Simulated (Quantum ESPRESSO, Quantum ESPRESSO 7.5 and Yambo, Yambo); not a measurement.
# Quasiparticle gap of WS2 (multilayer of trigonal-prismatic sheets) in Yambo

Aim: the G0W0 gap of WS2 (multilayer of trigonal-prismatic sheets) on PBE, step by step.

Calculated with Quantum ESPRESSO 7.5 and Yambo 5.3.0; PBE and many-body steps on it, plane waves.

## 1. The starting structure

The cell holds 6 atoms: 2 W and 4 S. Its edges and angles: a = 3.159 Å, b = 3.159 Å, c = 27.000 Å, α = 90.0°, β = 90.0°, γ = 120.0°. Vacuum lies along c.

Coordinates:

```cif
data_structure
_symmetry_space_group_name_H-M 'P 1'
_symmetry_Int_Tables_number 1
_cell_length_a 3.1588
_cell_length_b 3.1588
_cell_length_c 27.0000
_cell_angle_alpha 90.000
_cell_angle_beta 90.000
_cell_angle_gamma 120.000
_cell_volume 233.31
loop_
_atom_site_label
_atom_site_type_symbol
_atom_site_fract_x
_atom_site_fract_y
_atom_site_fract_z
_atom_site_occupancy
W1 W 0.33333 0.66667 0.38634 1
S2 S 0.66667 0.33333 0.44465 1
S3 S 0.66667 0.33333 0.32798 1
W4 W 0.66667 0.33333 0.61366 1
S5 S 0.33333 0.66667 0.67202 1
S6 S 0.33333 0.66667 0.55535 1
```

The structure was relaxed with PBE-D3(BJ). The runs that relaxed it are not among those shown. Spin-orbit coupling is left out unless a step names it.

## 2. Ground state

This step: Quantum ESPRESSO 7.5; DFT, PBE, plane waves, norm-conserving pseudopotentials.

The ground-state density comes first.

pw.in reads:

```
&control
  calculation = 'scf'
  prefix = 'x'
  outdir = 'o'
  pseudo_dir = 'pseudo'
/
&system
  ibrav = 0
  nat = 6
  ntyp = 2
  ecutwfc = 62.0
  nbnd = 33
  force_symmorphic = .true.
/
&electrons
  conv_thr = 1e-10
  electron_maxstep = 80
  mixing_beta = 0.5
/
ATOMIC_SPECIES
  W 183.84 W.upf
  S 32.06 S.upf
CELL_PARAMETERS angstrom
  3.1588110141 -0.0000000000 0.0000000000
  -1.5794055070 2.7356105839 0.0000000000
  0.0000000000 0.0000000000 27.0000000000
ATOMIC_POSITIONS crystal
  W 0.3333333333 0.6666666667 0.3863408699
  S 0.6666666667 0.3333333333 0.4446478369
  S 0.6666666667 0.3333333333 0.3279764369
  W 0.6666666667 0.3333333333 0.6136591301
  S 0.3333333333 0.6666666667 0.6720235631
  S 0.3333333333 0.6666666667 0.5553521631
K_POINTS automatic
  12 12 1 0 0 0
```

Command:

```bash
OMP_NUM_THREADS=1 mpirun -n 8 pw.x -nk 8 -in pw.in > pw.out
```

The program printed:

```text
Program PWSCF v.7.5 starts

     This program is part of the open-source Quantum ESPRESSO suite
     for quantum simulation of materials; please cite
         "P. Giannozzi et al., J. Phys.:Condens. Matter 21 395502 (2009);
         "P. Giannozzi et al., J. Phys.:Condens. Matter 29 465901 (2017);
         "P. Giannozzi et al., J. Chem. Phys. 152 154105 (2020);
     in publications or presentations arising from this work. More details at
     Message from routine setup:
     using ibrav=0 with symmetry is DISCOURAGED, use correct ibrav instead

     G-vector sticks info

     bravais-lattice index     =            0
     lattice parameter (alat)  =       5.9693  a.u.
     unit-cell volume          =    1574.4841 (a.u.)^3
     number of atoms/cell      =            6
     number of atomic types    =            2
     number of electrons       =        52.00
     number of Kohn-Sham states=           33
     kinetic-energy cutoff     =      62.0000  Ry
     charge density cutoff     =     248.0000  Ry
     scf convergence threshold =      1.0E-10
     mixing beta               =       0.5000
     number of iterations used =            8  plain     mixing
     Exchange-correlation= PBE
                           (   1   4   3   4   0   0   0)

     celldm(1)=   5.969288  celldm(2)=   0.000000  celldm(3)=   0.000000
     celldm(4)=   0.000000  celldm(5)=   0.000000  celldm(6)=   0.000000

     crystal axes: (cart. coord. in units of alat)
               a(1) = (   1.000000  -0.000000   0.000000 )
               a(2) = (  -0.500000   0.866025   0.000000 )
               a(3) = (   0.000000   0.000000   8.547520 )

     reciprocal axes: (cart. coord. in units 2 pi/alat)
               b(1) = (  1.000000  0.577350 -0.000000 )
               b(2) = (  0.000000  1.154701 -0.000000 )
               b(3) = ( -0.000000 -0.000000  0.116993 )
     Pseudo is Norm-conserving + core correction, Zval = 14.0
     Generated using ONCVPSP code by D. R. Hamann
     Using radial grid of 1396 points,  8 beta functions with:
     Pseudo is Norm-conserving + core correction, Zval =  6.0
     Generated using ONCVPSP code by D. R. Hamann
     Using radial grid of 1146 points,  6 beta functions with:
     W                14.00   183.84000     W ( 1.00)
     S                 6.00    32.06000     S ( 1.00)

     12 Sym. Ops., with inversion, found

   Cartesian axes

     site n.     atom                  positions (alat units)
         1        W      tau(   1) = (  -0.0000000   0.5773503   3.3022563  )
         2        S      tau(   2) = (   0.5000000   0.2886751   3.8006362  )
         3        S      tau(   3) = (   0.5000000   0.2886751   2.8033851  )
         4        W      tau(   4) = (   0.5000000   0.2886751   5.2452636  )
         5        S      tau(   5) = (  -0.0000000   0.5773503   5.7441348  )
         6        S      tau(   6) = (  -0.0000000   0.5773503   4.7468837  )

     number of k points=    19
                       cart. coord. in units 2pi/alat
        k(    1) = (   0.0000000   0.0000000   0.0000000), wk =   0.0138889
        k(    2) = (   0.0000000   0.0962250   0.0000000), wk =   0.0833333
        k(    3) = (   0.0000000   0.1924501   0.0000000), wk =   0.0833333
        k(    4) = (   0.0000000   0.2886751   0.0000000), wk =   0.0833333
        k(    5) = (   0.0000000   0.3849002   0.0000000), wk =   0.0833333
        k(    6) = (   0.0000000   0.4811252   0.0000000), wk =   0.0833333
        k(    7) = (   0.0000000  -0.5773503   0.0000000), wk =   0.0416667
        k(    8) = (   0.0833333   0.1443376   0.0000000), wk =   0.0833333
        k(    9) = (   0.0833333   0.2405626   0.0000000), wk =   0.1666667
        k(   10) = (   0.0833333   0.3367877   0.0000000), wk =   0.1666667
     [... 7 further rows ...]
        k(   18) = (   0.2500000   0.5292377   0.0000000), wk =   0.1666667
        k(   19) = (   0.3333333   0.5773503   0.0000000), wk =   0.0277778

     Dense  grid:   103641 G-vectors     FFT dimensions: (  30,  30, 256)

     Initial potential from superposition of free atoms

     starting charge      51.9988, renormalised to      52.0000
     Starting wfcs are   36 randomized atomic wfcs

     per-process dynamical memory:    98.0 Mb

     Self-consistent Calculation

     iteration #  1     ecut=    62.00 Ry     beta= 0.50

     Threshold (ethr) on eigenvalues was too large:
     Diagonalizing with lowered threshold

     total energy              =    -392.02890677 Ry
     estimated scf accuracy    <       0.18605307 Ry

     iteration #  2     ecut=    62.00 Ry     beta= 0.50

     total energy              =    -392.05208845 Ry
     estimated scf accuracy    <       0.03518177 Ry

     iteration #  3     ecut=    62.00 Ry     beta= 0.50

     total energy              =    -392.05728512 Ry
     estimated scf accuracy    <       0.04768452 Ry

     iteration #  4     ecut=    62.00 Ry     beta= 0.50

     total energy              =    -392.06264525 Ry
     estimated scf accuracy    <       0.00438442 Ry

     iteration #  5     ecut=    62.00 Ry     beta= 0.50

     total energy              =    -392.06282514 Ry
     estimated scf accuracy    <       0.01554197 Ry

     iteration #  6     ecut=    62.00 Ry     beta= 0.50

     total energy              =    -392.06410734 Ry
     estimated scf accuracy    <       0.00036911 Ry

     iteration #  7     ecut=    62.00 Ry     beta= 0.50

     total energy              =    -392.06417745 Ry
     estimated scf accuracy    <       0.00003158 Ry

     iteration #  8     ecut=    62.00 Ry     beta= 0.50

     total energy              =    -392.06418732 Ry
     estimated scf accuracy    <       0.00000993 Ry

     iteration #  9     ecut=    62.00 Ry     beta= 0.50

     total energy              =    -392.06418802 Ry
     estimated scf accuracy    <       0.00000063 Ry

     iteration # 10     ecut=    62.00 Ry     beta= 0.50

     total energy              =    -392.06418823 Ry
     estimated scf accuracy    <       0.00000028 Ry

     iteration # 11     ecut=    62.00 Ry     beta= 0.50

     total energy              =    -392.06418826 Ry
     estimated scf accuracy    <          5.3E-09 Ry

     iteration # 12     ecut=    62.00 Ry     beta= 0.50

     total energy              =    -392.06418826 Ry
     estimated scf accuracy    <          2.5E-09 Ry

     iteration # 13     ecut=    62.00 Ry     beta= 0.50

     total energy              =    -392.06418826 Ry
     estimated scf accuracy    <          2.4E-10 Ry

     iteration # 14     ecut=    62.00 Ry     beta= 0.50

     End of self-consistent calculation

          k = 0.0000 0.0000 0.0000 ( 13069 PWs)   bands (ev):

   -72.0450 -72.0450 -36.2986 -36.2986 -36.1185 -36.1185 -36.1185 -36.1185
   -12.9485 -12.8211 -11.3616 -11.1332  -4.7748  -4.2199  -0.8538  -0.8538
    -0.8458  -0.8458  -0.7680   0.3324   0.3815   0.3815   0.4105   0.4105
     1.6537   2.3606   4.8888   4.8888   4.9029   4.9029   4.9915   4.9915
     5.0826

          k = 0.0000 0.0962 0.0000 ( 13023 PWs)   bands (ev):

   -72.0437 -72.0437 -36.2942 -36.2941 -36.1431 -36.1431 -36.1242 -36.1242
   -12.8311 -12.7037 -11.3136 -11.0922  -4.6354  -4.0805  -1.1620  -1.1485
    -0.9992  -0.7406  -0.7292  -0.2749   0.1952   0.2267   0.4541   0.7523
     1.6340   2.2027   4.7515   4.7868   4.7990   4.8592   4.8655   4.9791
     5.1108

          k = 0.0000 0.1925 0.0000 ( 13055 PWs)   bands (ev):

   -72.0403 -72.0403 -36.2820 -36.2820 -36.2099 -36.2099 -36.1398 -36.1398
   -12.4961 -12.3694 -11.1769 -10.9761  -4.2579  -3.7097  -1.8803  -1.8455
    -1.5008  -1.0103  -0.4319  -0.4082  -0.2353  -0.2013   0.3712   0.7592
     1.4728   1.7068   4.2349   4.5266   4.6401   4.7664   4.7855   5.0032
     5.5793

          k = 0.0000 0.2887 0.0000 ( 13041 PWs)   bands (ev):

     [... further k-points ...]

     highest occupied, lowest unoccupied level (ev):     2.3606    3.7569

!    total energy              =    -392.06418826 Ry
     estimated scf accuracy    <          2.1E-11 Ry

     The total energy is the sum of the following terms:
     one-electron contribution =   -3277.02818050 Ry
     hartree contribution      =    1642.44904219 Ry
     xc contribution           =     -91.85502348 Ry
     ewald contribution        =    1334.36997353 Ry

     convergence has been achieved in  14 iterations

     XML data file, charge density, pseudopotentials, collected wavefunctions

=------------------------------------------------------------------------------=
   JOB DONE.
=------------------------------------------------------------------------------=
```

Run time: 39 s. Hardware: 8 MPI ranks of Arm Neoverse V1, shared host; peak memory 1.2 GiB; 5.1 min of CPU time.

Numbers from this step:

* total energy: -5334.3050 eV
* gap: 1.396 eV
* k of the valence top: 0, 0, 0
* k of the conduction bottom: 0.1667, 0.1667, 0
* least direct gap: 1.874 eV

The gap is indirect, with the least direct gap 0.48 eV higher.

## 3. Bands along the symmetry lines

Levels along a band path, at the cheap level, show where the edges lie and whether the meshes to come will hold them.

pw.in reads:

```
&control
  calculation = 'bands'
  prefix = 'x'
  outdir = 'o'
  pseudo_dir = 'pseudo'
/
&system
  ibrav = 0
  nat = 6
  ntyp = 2
  ecutwfc = 62.0
  nbnd = 32
  force_symmorphic = .true.
/
&electrons
  conv_thr = 1e-9
  electron_maxstep = 80
  diago_full_acc = .true.
  diago_thr_init = 5e-6
/
ATOMIC_SPECIES
  W 183.84 W.upf
  S 32.06 S.upf
CELL_PARAMETERS angstrom
  3.1588110141 -0.0000000000 0.0000000000
  -1.5794055070 2.7356105839 0.0000000000
  0.0000000000 0.0000000000 27.0000000000
ATOMIC_POSITIONS crystal
  W 0.3333333333 0.6666666667 0.3863408699
  S 0.6666666667 0.3333333333 0.4446478369
  S 0.6666666667 0.3333333333 0.3279764369
  W 0.6666666667 0.3333333333 0.6136591301
  S 0.3333333333 0.6666666667 0.6720235631
  S 0.3333333333 0.6666666667 0.5553521631
K_POINTS crystal
  25
  0.00000000 0.00000000 0.00000000 1
  0.06250000 0.00000000 0.00000000 1
  0.12500000 0.00000000 0.00000000 1
  0.18750000 0.00000000 0.00000000 1
  0.25000000 0.00000000 0.00000000 1
  0.31250000 0.00000000 0.00000000 1
  0.37500000 0.00000000 0.00000000 1
  0.43750000 0.00000000 0.00000000 1
  0.50000000 0.00000000 0.00000000 1
  0.47916667 0.04166667 0.00000000 1
  0.45833333 0.08333333 0.00000000 1
  0.43750000 0.12500000 0.00000000 1
  0.41666666 0.16666666 0.00000000 1
  0.39583333 0.20833333 0.00000000 1
  0.37500000 0.25000000 0.00000000 1
  0.35416666 0.29166666 0.00000000 1
  0.33333333 0.33333333 0.00000000 1
  0.29166666 0.29166666 0.00000000 1
  0.25000000 0.25000000 0.00000000 1
  0.20833333 0.20833333 0.00000000 1
  0.16666666 0.16666666 0.00000000 1
  0.12500000 0.12500000 0.00000000 1
  0.08333333 0.08333333 0.00000000 1
  0.04166667 0.04166667 0.00000000 1
  0.00000000 0.00000000 0.00000000 1
```

The program printed:

```text
[banner, memory and clock lines left out]
Program PWSCF v.7.5 starts

     Atomic positions and unit cell read from directory:
     o/x.save/

     Message from routine setup:
     using ibrav=0 with symmetry is DISCOURAGED, use correct ibrav instead

     G-vector sticks info

     bravais-lattice index     =            0
     lattice parameter (alat)  =       5.9693  a.u.
     unit-cell volume          =    1574.4841 (a.u.)^3
     number of atoms/cell      =            6
     number of atomic types    =            2
     number of electrons       =        52.00
     number of Kohn-Sham states=           32
     kinetic-energy cutoff     =      62.0000  Ry
     charge density cutoff     =     248.0000  Ry
     Exchange-correlation= PBE
                           (   1   4   3   4   0   0   0)

     celldm(1)=   5.969288  celldm(2)=   0.000000  celldm(3)=   0.000000
     celldm(4)=   0.000000  celldm(5)=   0.000000  celldm(6)=   0.000000

     crystal axes: (cart. coord. in units of alat)
               a(1) = (   1.000000  -0.000000   0.000000 )
               a(2) = (  -0.500000   0.866025   0.000000 )
               a(3) = (   0.000000   0.000000   8.547520 )

     reciprocal axes: (cart. coord. in units 2 pi/alat)
               b(1) = (  1.000000  0.577350 -0.000000 )
               b(2) = (  0.000000  1.154701 -0.000000 )
               b(3) = ( -0.000000 -0.000000  0.116993 )
     Pseudo is Norm-conserving + core correction, Zval = 14.0
     Generated using ONCVPSP code by D. R. Hamann
     Using radial grid of 1396 points,  8 beta functions with:
     Pseudo is Norm-conserving + core correction, Zval =  6.0
     Generated using ONCVPSP code by D. R. Hamann
     Using radial grid of 1146 points,  6 beta functions with:
     W                14.00   183.84000     W ( 1.00)
     S                 6.00    32.06000     S ( 1.00)

     12 Sym. Ops., with inversion, found

   Cartesian axes

     site n.     atom                  positions (alat units)
         1        W      tau(   1) = (  -0.0000000   0.5773503   3.3022563  )
         2        S      tau(   2) = (   0.5000000   0.2886751   3.8006362  )
         3        S      tau(   3) = (   0.5000000   0.2886751   2.8033851  )
         4        W      tau(   4) = (   0.5000000   0.2886751   5.2452636  )
         5        S      tau(   5) = (  -0.0000000   0.5773503   5.7441348  )
         6        S      tau(   6) = (  -0.0000000   0.5773503   4.7468837  )

     number of k points=    25
                       cart. coord. in units 2pi/alat
        k(    1) = (   0.0000000   0.0000000   0.0000000), wk =   0.0800000
        k(    2) = (   0.0625000   0.0360844   0.0000000), wk =   0.0800000
        k(    3) = (   0.1250000   0.0721688   0.0000000), wk =   0.0800000
[...]
[... 13 further rows ...]
        k(   24) = (   0.0416667   0.0721688   0.0000000), wk =   0.0800000
        k(   25) = (   0.0000000   0.0000000   0.0000000), wk =   0.0800000

     Dense  grid:   103641 G-vectors     FFT dimensions: (  30,  30, 256)

     The potential is recalculated from file :
     o/x.save/charge-density

     Starting wfcs are   36 randomized atomic wfcs

     Band Structure Calculation

     End of band structure calculation

          k = 0.0000 0.0000 0.0000 ( 13069 PWs)   bands (ev):

   -72.0450 -72.0450 -36.2987 -36.2986 -36.1186 -36.1186 -36.1186 -36.1186
   -12.9486 -12.8212 -11.3616 -11.1333  -4.7748  -4.2199  -0.8539  -0.8539
    -0.8459  -0.8459  -0.7681   0.3324   0.3815   0.3815   0.4104   0.4104
[...]
k = 0.0625 0.0361 0.0000 ( 13027 PWs)   bands (ev):

[...]
k = 0.1250 0.0722 0.0000 ( 13023 PWs)   bands (ev):

[...]
k = 0.0417 0.0722 0.0000 ( 13011 PWs)   bands (ev):

[...]
k = 0.0000 0.0000 0.0000 ( 13069 PWs)   bands (ev):

[...]
-0.8459  -0.8459  -0.7681   0.3324   0.3815   0.3815   0.4104   0.4104
     1.6536   2.3605   4.8887   4.8888   4.9030   4.9034   4.9914   4.9915

     XML data file, pseudopotentials, collected wavefunctions
```

Elapsed: 14 s, on 8 MPI ranks; peak memory 1 GiB.

Numbers from this step:

- gap: 1.396 eV
- k of the valence top: 0, 0, 0
- k of the conduction bottom: 0.1667, 0.1667, 0
- least direct gap: 1.874 eV

The gap is 1.396 eV, as in the run before at this level.

Electronic bands along the path, in eV, zero at the top of the highest filled band:

```tsv
point	band 23	band 24	band 25	band 26	band 27	band 28	band 29	band 30
Γ	-1.95	-1.95	-0.71	0.00	2.53	2.53	2.54	2.54
halfway	-2.26	-1.89	-1.33	-1.25	1.74	2.12	2.17	2.24
M	-1.67	-1.57	-1.40	-1.31	2.55	2.58	2.91	3.06
halfway	-2.71	-2.49	-0.90	-0.77	2.21	2.26	3.05	3.24
K	-2.80	-2.80	-0.45	-0.34	1.53	1.53	2.56	3.19
halfway	-1.84	-1.72	-1.28	-1.26	1.40	1.83	2.36	2.54
Γ	-1.95	-1.95	-0.71	0.00	2.53	2.53	2.54	2.54
```

(Part 1 of 3 ends here.)

[Paths, hosts, dates, memory and timing lines, banners, echoed tables and standing remarks are left out of the program output.]

[Logs are printed without paths, hosts, clocks, repeated set-up lines and the standing remarks that a program may print on its own settings, such as how far it seeks lower states.]

[Runs of the session that timed out or met a known fault of the program may be left out.]

[Hosts, paths, dates, database ids (printed as entryN), source tags and the programs' standing remarks are cut or masked in the printed files.]
